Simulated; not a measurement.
# Simulated STM of Au(211), part 3 of 4

Wanted: filled- and empty-state images of Au(211).

Plane-wave DFT, PBE, built-in PAW (the session's first sound run).

So far, work function, upper face (eV): step 2 (relaxation) 5.09; step 3 (band densities for the images) 5.11.

## 4. Another functional: hamiltonian.xc = "r2scan"

This step: plane-wave DFT, r2SCAN, built-in PAW; Tersoff-Hamann images, but for the change named below.

The geometry is kept and the functional is r2SCAN; other changes against the main runs: but for the change named below files and cutoff 420 → 500.

input.yaml

```yaml
crystal:
  lattice:
    - [2.88499567, 0.0, 0.0]
    - [0.0, 7.06676729, 0.0]
    - [0.0, 0.0, 25.3282651255]
  atoms:
    - { symbol: Au, position: [0.5, 0.0, 0.3355934549] }
    - { symbol: Au, position: [0.0, 0.66666667, 0.3684747639] }
    - { symbol: Au, position: [0.5, 0.33333333, 0.4013560729] }
    - { symbol: Au, position: [0.0, 0.0026189714, 0.4376242694] }
    - { symbol: Au, position: [0.5, 0.6608517259, 0.4721743596] }
    - { symbol: Au, position: [0.0, 0.3226927186, 0.5070685537] }
    - { symbol: Au, position: [0.5, -0.0104160596, 0.5409646968] }
    - { symbol: Au, position: [0.0, 0.6459525042, 0.5732961476] }
    - { symbol: Au, position: [0.5, 0.3180083007, 0.6157770721] }
    - { symbol: Au, position: [0.0, -0.0054386729, 0.646161083] }
    - { symbol: Au, position: [0.5, 0.6639724155, 0.6720011312] }
kpoints:
  mp_grid: { grid: [20, 10, 1] }
hamiltonian:
  xc: r2scan
scf:
  occupations: { method: fermi_dirac, width: 0.05 }
  convergence: { dr2_threshold: 1.0e-09 }
  n_extra_bands: 23
efield:
  axis: 3
  dipole_correction: true
  ramp_position: 0.97
  ramp_width: 0.06
output:
  band_densities: [{ e_range: [-0.5, 0] }, { e_range: [0, 0.5] }]
  write_potential: true
  write_density: true
  volumetric_format: npy
```

Command:

```bash
> dft run input.yaml --threads 4 --pin off --max-ram 12288MiB --backend cpu --events-out ev --progress --plain --runs-dir out
```

Numbers of over 12 decimals in the logs are rounded to 6 here.

Log:

```text
[...]
Crystal: 11 atoms, lattice volume = 516.382 Å³
Basis set: ecut = 500 eV, 13095 PW (Γ), exchange–correlation on 96×216×768 points (64 copies of the dense FFT grid, shifted against one another)
Bands: 128, of which v1, the nominal top of the filled ones, is band 105 counted from 1 (104 counted from 0)
Symmetry: 2 space group operations
[...]
k-points: 66 of 200 (time reversal used)
[...]
SCF iter   1: F=—  HF=-144796.052736 eV  |F-HF|=—  |Δ(HF+E_count)|=         —  Δρ=9.04e-3  dr2=7.72e-1  dr2_τ=4.03e-2  ethr=1.77e-3  p=-0.000 e·Å  D=-2.75e-5 V/Å  ΔV_dip=0.00 eV  dr2_dipole=8.22e-4  V_vac-E_F(+/−)=4.91/4.91 eV  ⟨swp⟩=7.0  Hψ=34751  notcnv=0  defer=516
[...]
SCF iter  13: F=-144795.982901 eV  HF=-144795.982901 eV  |F-HF|=2.91e-10  |Δ(HF+E_count)|=  7.28e-10  Δρ=4.53e-8  dr2=5.12e-11  dr2_τ=1.22e-12  ethr=1.00e-12  p=-0.002 e·Å  D=-7.98e-4 V/Å  ΔV_dip=0.02 eV  dr2_dipole=8.62e-12  V_vac-E_F(+/−)=5.13/5.11 eV  ⟨swp⟩=5.6  Hψ=21078  notcnv=0
SCF 1 converged in 13 iterations: F = -144795.982901 eV  dr2 = 5.12e-11
[...]
SCF converged after 13 iterations
an eigenvalue changed by more than its tolerance at an iteration that met the thresholds in force, so the SCF went on 2 times, its first undamped step at iteration 12: the last check found none over its tolerance
Free energy (F): -144795.982901 eV
[...]
Internal energy: -144795.958347 eV  (E = F + TS)
E sigma→0 (E₀):  -144795.970624 eV
Entropy (-TS):   -0.024555 eV (-2.232 meV/atom)
Fermi energy:    4.095041 eV
Dipole field:    D = -0.000795 V/Å  (p = -0.002270 e·Å, saw-weighted, corrected)
Work function:   Φ+ = 5.1277 eV   Φ− = 5.1076 eV
[...]
--- Band table (eV; the first three rows and the last of 66) ---
  k-point 0: bands = [... 101 lower, 2.0772, 2.3805, 2.4878, 2.6313, 2.7950, 3.3083, 4.2263, 4.3304, ... 19 higher]
  k-point 1: bands = [... 101 lower, 2.2568, 2.3375, 2.3698, 2.4749, 2.7746, 3.6306, 3.8526, 4.6276, ... 19 higher]
  k-point 2: bands = [... 101 lower, 2.0338, 2.3419, 2.4406, 2.6352, 2.8986, 3.3581, 4.3838, 4.7608, ... 19 higher]
  k-point 65: bands = [... 101 lower, 4.5409, 4.5914, 4.8152, 4.9170, 5.3712, 5.6383, 6.4117, 6.8464, ... 19 higher]
--- Band densities, each state counted as filled ---
  window                                       electrons  max residual (eV)  cut levels
  e_range: [-0.5, 0]                            1.450000             3.3e-6           0
  e_range: [0, 0.5]                             1.630000             1.2e-4           0
```

The job ended after 8.4 min (4 threads of Arm Neoverse V1, shared host; peak memory 6.3 GiB).

This step gave:

```yaml
energy_at_zero_smearing: -144795.9706 eV
work_function_upper_face: 5.128 eV
work_function_lower_face: 5.108 eV
dipole_along_the_normal: -0.002270 e·Å
decay_constant_at_minus_0p5_v: 1.276 Å⁻¹
decay_constant_at_plus_0p5_v: 1.221 Å⁻¹
step_between_the_vacuum_levels: 0.02012 eV
```

Tip height over the top atom over a1 and a2. Constant current at the density 3.631e-05 e/Å^3, sample bias -0.5 V.

Ten even steps from '_' (2.52 Å) to '@' (3.27 Å):
```
++++++++++++++++++++++++++++++++++++++++++++++++
************************************************
################################################
################%%%%%%%%%%%%%%%%%%##############
%%%%%%%%%%%%%%%%%%%%%%%%%%%%%%%%%%%%%%%%%%%%%%%%
%%%%%%%%%%@@@@@@@@@@@@@@@@@@@@@@@@@@@@@@%%%%%%%%
@@@@@@@@@@@@@@@@@@@@@@@@@@@@@@@@@@@@@@@@@@@@@@@@
@@@@@@@@@@@@@@@@@@@@@@@@@@@@@@@@@@@@@@@@@@@@@@@@
@@@@@@@@@@@@@@@@@@@@@@@@@@@@@@@@@@@@@@@@@@@@@@@@
@@@@@@@@@@@@@@@@@@@@@@@@@@@@@@@@@@@@@@@@@@@@@@@@
%%%%%%%%%%%%@@@@@@@@@@@@@@@@@@@@@@@@@@%%%%%%%%%%
%%%%%%%%%%%%%%%%%%%%%%%%%%%%%%%%%%%%%%%%%%%%%%%%
################################################
************************************************
============++++++++++++++++++++++++++==========
------------------------------------------------
....::::::::::::::::::::::::::::::::::::::::::..
____________..........................__________
________________________________________________
________________________________________________
________________________________________________
....__________________________________________..
................................................
::::::::::::::::::::::::::::::::::::::::::::::::
------------------------------------------------
==============----------------------============
================================================
```
Columns: a1 from 0 to 0.958; rows upwards: a2 from 0 to 0.963.

Tip height over the top atom over a1 and a2. Constant current at the density 5.379e-05 e/Å^3, sample bias +0.5 V.

Values in Å, 12 rows by 16 columns, each cell a mean:
```
2.91 2.91 2.91 2.92 2.92 2.92 2.92 2.92 2.92 2.92 2.92 2.92 2.92 2.91 2.91 2.91
3.09 3.09 3.09 3.10 3.11 3.12 3.12 3.13 3.13 3.12 3.12 3.11 3.11 3.10 3.09 3.09
3.22 3.22 3.23 3.24 3.25 3.26 3.26 3.27 3.27 3.27 3.26 3.25 3.24 3.23 3.23 3.22
3.27 3.28 3.28 3.29 3.30 3.31 3.32 3.32 3.33 3.32 3.32 3.31 3.30 3.29 3.28 3.28
3.23 3.23 3.24 3.25 3.26 3.27 3.28 3.28 3.28 3.28 3.28 3.27 3.26 3.25 3.24 3.23
3.09 3.09 3.10 3.11 3.12 3.13 3.14 3.14 3.14 3.14 3.13 3.12 3.11 3.10 3.09 3.09
2.84 2.84 2.85 2.86 2.87 2.88 2.89 2.90 2.90 2.90 2.89 2.88 2.87 2.86 2.85 2.84
2.54 2.55 2.55 2.56 2.57 2.58 2.59 2.60 2.60 2.59 2.59 2.58 2.57 2.56 2.55 2.55
2.38 2.38 2.38 2.38 2.38 2.38 2.39 2.39 2.39 2.39 2.39 2.38 2.38 2.38 2.38 2.38
2.44 2.44 2.44 2.43 2.42 2.42 2.41 2.41 2.41 2.41 2.42 2.42 2.43 2.43 2.44 2.44
2.58 2.58 2.58 2.57 2.56 2.55 2.55 2.54 2.54 2.54 2.55 2.55 2.56 2.57 2.58 2.58
2.73 2.73 2.73 2.73 2.72 2.72 2.71 2.71 2.71 2.71 2.71 2.72 2.72 2.73 2.73 2.73
```
Columns: a1 from 0 to 0.958; rows upwards: a2 from 0 to 0.963.

The work function comes to 5.13 eV, +0.01 eV from the first level.

## 5. Another functional: hamiltonian.xc = "lda"

This step: plane-wave DFT, LDA, built-in PAW; Tersoff-Hamann images, but for the change named below.

The geometry is kept and the functional is LDA; other changes against the main runs: but for the change named below files.

Edit input.yaml of step 4 so:

```diff
@@ -20,3 +20,3 @@
 hamiltonian:
-  xc: r2scan
+  xc: lda
 scf:
```

Log:

```text
[...]
Crystal: 11 atoms, lattice volume = 516.382 Å³
Basis set: ecut = 420 eV, 10067 PW (Γ)
Bands: 128, of which v1, the nominal top of the filled ones, is band 105 counted from 1 (104 counted from 0)
Symmetry: 2 space group operations
[...]
k-points: 66 of 200 (time reversal used)
[...]
SCF iter   1: F=—  HF=-141510.595995 eV  |F-HF|=—  |Δ(HF+E_count)|=         —  Δρ=5.74e-3  dr2=6.43e-1  ethr=1.77e-3  p=-0.000 e·Å  D=-1.62e-5 V/Å  ΔV_dip=0.00 eV  dr2_dipole=4.49e-4  V_vac-E_F(+/−)=5.05/5.05 eV  ⟨swp⟩=7.2  Hψ=35022  notcnv=0  defer=521
[...]
SCF iter  10: F=-141510.542210 eV  HF=-141510.542210 eV  |F-HF|=8.73e-11  |Δ(HF+E_count)|=   5.85e-9  Δρ=1.38e-7  dr2=1.08e-10  ethr=1.00e-12  p=-0.003 e·Å  D=-9.12e-4 V/Å  ΔV_dip=0.02 eV  dr2_dipole=5.71e-13  V_vac-E_F(+/−)=5.53/5.51 eV  ⟨swp⟩=16.4  Hψ=34677  notcnv=0
SCF 1 converged in 10 iterations: F = -141510.542210 eV  dr2 = 1.08e-10
[...]
SCF converged after 10 iterations
Free energy (F): -141510.542210 eV
[...]
Internal energy: -141510.514120 eV  (E = F + TS)
E sigma→0 (E₀):  -141510.528165 eV
Entropy (-TS):   -0.028091 eV (-2.554 meV/atom)
Fermi energy:    3.742038 eV
Dipole field:    D = -0.000911 V/Å  (p = -0.002599 e·Å, saw-weighted, corrected)
Work function:   Φ+ = 5.5305 eV   Φ− = 5.5075 eV
[...]
--- Band table (eV; the first three rows and the last of 66) ---
  k-point 0: bands = [... 101 lower, 1.9798, 2.2903, 2.3852, 2.4075, 2.5691, 3.0013, 3.8694, 3.9802, ... 19 higher]
  k-point 1: bands = [... 101 lower, 2.0499, 2.1465, 2.2796, 2.3724, 2.5253, 3.3136, 3.5225, 4.2432, ... 19 higher]
  k-point 2: bands = [... 101 lower, 1.9669, 2.2517, 2.3381, 2.3843, 2.5950, 3.0567, 4.0118, 4.3586, ... 19 higher]
  k-point 65: bands = [... 101 lower, 4.1766, 4.2100, 4.4038, 4.5220, 4.9283, 5.2003, 5.9348, 6.3465, ... 19 higher]
--- Band densities, each state counted as filled ---
  window                                       electrons  max residual (eV)  cut levels
  e_range: [-0.5, 0]                            1.600000             3.4e-6           0
  e_range: [0, 0.5]                             1.660000             2.3e-5           0
```

The job ended after 3.3 min (4 threads; peak memory 4.4 GiB).

Numbers from this step:

* energy at zero smearing: -141510.5282 eV
* work function, upper face: 5.531 eV
* work function, lower face: 5.507 eV
* dipole along the normal: -0.002599 e·Å
* decay constant at -0.5 V: 1.303 Å⁻¹
* decay constant at +0.5 V: 1.253 Å⁻¹
* step between the vacuum levels: 0.02307 eV

Tip height over the top atom over a1 and a2. Constant current at the density 3.788e-05 e/Å^3, sample bias -0.5 V.

Ten even steps from '_' (2.48 Å) to '@' (3.28 Å):
```
++++++++++++++++++++++++++++++++++++++++
****************************************
########################################
%%%%%%%%%%%%%%%%%%%%%%%%%%%%%%%%%%%%%%%%
%%%%%%%%%%%%@@@@@@@@@@@@@@@@@@%%%%%%%%%%
@@@@@@@@@@@@@@@@@@@@@@@@@@@@@@@@@@@@@@@@
@@@@@@@@@@@@@@@@@@@@@@@@@@@@@@@@@@@@@@@@
@@@@@@@@@@@@@@@@@@@@@@@@@@@@@@@@@@@@@@@@
%%%%@@@@@@@@@@@@@@@@@@@@@@@@@@@@@@@@@@%%
%%%%%%%%%%%%%%@@@@@@@@@@@@@@%%%%%%%%%%%%
############%%%%%%%%%%%%%%%%%%##########
**************##############************
++++++++++++++++++++++++++++++++++++++++
--------------==============------------
....::::::::::::::::::::::::::::::::::..
______________..............____________
________________________________________
________________________________________
________________________________________
........................................
::::::::::::::::::::::::::::::::::::::::
----------------------------------------
========================================
++++++++++++++++++++++++++++++++++++++++
```
Columns: a1 from 0 to 0.95; rows upwards: a2 from 0 to 0.958.

Tip height over the top atom over a1 and a2. Constant current at the density 5.147e-05 e/Å^3, sample bias +0.5 V.

Ten even steps from '0' (2.38 Å) to '9' (3.33 Å):
```
44444444555554444444
55556666666666666555
66667777777777777666
77777888888888887777
88888888999998888888
99999999999999999999
99999999999999999999
99999999999999999999
99999999999999999999
88888999999999998888
77888888888888888887
66777777777777777776
55555666666666665555
44444444444444444444
22222223333333222222
11111111111111111111
00000000000000000000
00000000000000000000
00000000000000000000
11110000000000000111
11111111111111111111
22222222222222222222
33333333222223333333
44444433333333344444
```
Columns: a1 from 0 to 0.95; rows upwards: a2 from 0 to 0.958.

The work function comes to 5.53 eV, +0.42 eV from the first level.

## 6. The same run with other settings

This step: plane-wave DFT, PBE, built-in PAW; Tersoff-Hamann images.

A run with a changed input: it repeats the earlier run that gave the images with kpoints.mp_grid.grid from [20, 10, 1] to [5, 2, 1]; its output block differs too.

Edit input.yaml of step 5 so:

```diff
@@ -18,5 +18,5 @@
 kpoints:
-  mp_grid: { grid: [20, 10, 1] }
+  mp_grid: { grid: [5, 2, 1] }
 hamiltonian:
-  xc: lda
+  xc: pbe
 scf:
```

Log:

```text
[...]
Crystal: 11 atoms, lattice volume = 516.382 Å³
Basis set: ecut = 420 eV, 10067 PW (Γ)
Bands: 128, of which v1, the nominal top of the filled ones, is band 105 counted from 1 (104 counted from 0)
Symmetry: 2 space group operations
[...]
k-points: 6 of 10
[...]
SCF iter   1: F=—  HF=-144640.696609 eV  |F-HF|=—  |Δ(HF+E_count)|=         —  Δρ=3.14e-3  dr2=4.72e-1  ethr=1.77e-3  p=-0.000 e·Å  D=-1.62e-5 V/Å  ΔV_dip=0.00 eV  dr2_dipole=1.20e-3  V_vac-E_F(+/−)=4.77/4.77 eV  ⟨swp⟩=6.8  Hψ=3121  notcnv=0  defer=43
[...]
SCF iter  10: F=-144640.674647 eV  HF=-144640.674647 eV  |F-HF|=1.08e-9  |Δ(HF+E_count)|=   8.32e-9  Δρ=2.65e-7  dr2=3.51e-10  ethr=1.00e-12  p=-0.003 e·Å  D=-9.08e-4 V/Å  ΔV_dip=0.02 eV  dr2_dipole=6.81e-12  V_vac-E_F(+/−)=5.12/5.10 eV  ⟨swp⟩=15.2  Hψ=3424  notcnv=0
SCF 1 converged in 10 iterations: F = -144640.674647 eV  dr2 = 3.51e-10
[...]
SCF converged after 10 iterations
Free energy (F): -144640.674647 eV
[...]
Internal energy: -144640.650107 eV  (E = F + TS)
E sigma→0 (E₀):  -144640.662377 eV
Entropy (-TS):   -0.024540 eV (-2.231 meV/atom)
Fermi energy:    4.126864 eV
Dipole field:    D = -0.000905 V/Å  (p = -0.002584 e·Å, saw-weighted, corrected)
Work function:   Φ+ = 5.1203 eV   Φ− = 5.0973 eV
[...]
--- Band table (eV; the first three rows and the last of 6) ---
  k-point 0: bands = [... 101 lower, 2.3918, 2.7167, 2.8199, 2.8266, 3.0141, 3.4472, 4.3276, 4.4345, ... 19 higher]
  k-point 1: bands = [... 101 lower, 2.3369, 2.3780, 2.5994, 2.6780, 3.5888, 3.8857, 4.5492, 5.0051, ... 19 higher]
  k-point 2: bands = [... 101 lower, 2.5515, 3.2738, 3.3895, 3.7262, 4.0443, 4.5769, 5.1891, 5.2760, ... 19 higher]
  k-point 5: bands = [... 101 lower, 3.1564, 3.2578, 4.3602, 4.9460, 6.3892, 6.8934, 7.0842, 7.3089, ... 19 higher]
--- Band densities, each state counted as filled ---
  window                                       electrons  max residual (eV)  cut levels
  e_range: [-0.5, 0]                            1.400000             3.0e-6           0
  e_range: [0, 0.5]                             1.800000             2.6e-5           0
```

It took 16 s on 4 threads; peak memory 1.5 GiB.

| quantity | this run | earlier run | difference |
| --- | --- | --- | --- |
| work function, upper face (eV) | 5.120 | 5.115 | 0.0056 |
| work function, lower face (eV) | 5.097 | 5.094 | 0.0030 |
| dipole along the normal (e·Å) | -0.002584 | -0.002292 | -2.9e-4 |
| decay constant at -0.5 V (Å⁻¹) | 1.275 | 1.249 | 0.026 |
| corrugation at -0.5 V, setpoint from 3 Å (Å) | 0.9075 | 0.8096 | 0.098 |
| decay constant at +0.5 V (Å⁻¹) | 1.173 | 1.195 | -0.022 |
| corrugation at +0.5 V, setpoint from 3 Å (Å) | 1.264 | 0.9770 | 0.29 |

What moves beyond 0.01 in its unit (for the dipole 0.5 % and 5e-5 e·Å, for corrugations under 0.1 Å a tenth of their size): corrugation at +0.5 V, setpoint from 3 Å (+0.287 Å), corrugation at -0.5 V, setpoint from 3 Å (+0.0979 Å), dipole along the normal (-0.000291 e·Å), decay constant at -0.5 V (+0.0257 Å⁻¹) and decay constant at +0.5 V (-0.0224 Å⁻¹).

The change shows in the results, which are not taken further.

[end of part 3 of 4]

[Logs are printed without paths, hosts, clocks, repeated set-up lines and the standing remarks that a program may print on its own settings, such as how far it seeks lower states.]

[Hosts, paths, dates, database ids (printed as entryN), source tags and the programs' standing remarks are cut or masked in the printed files.]
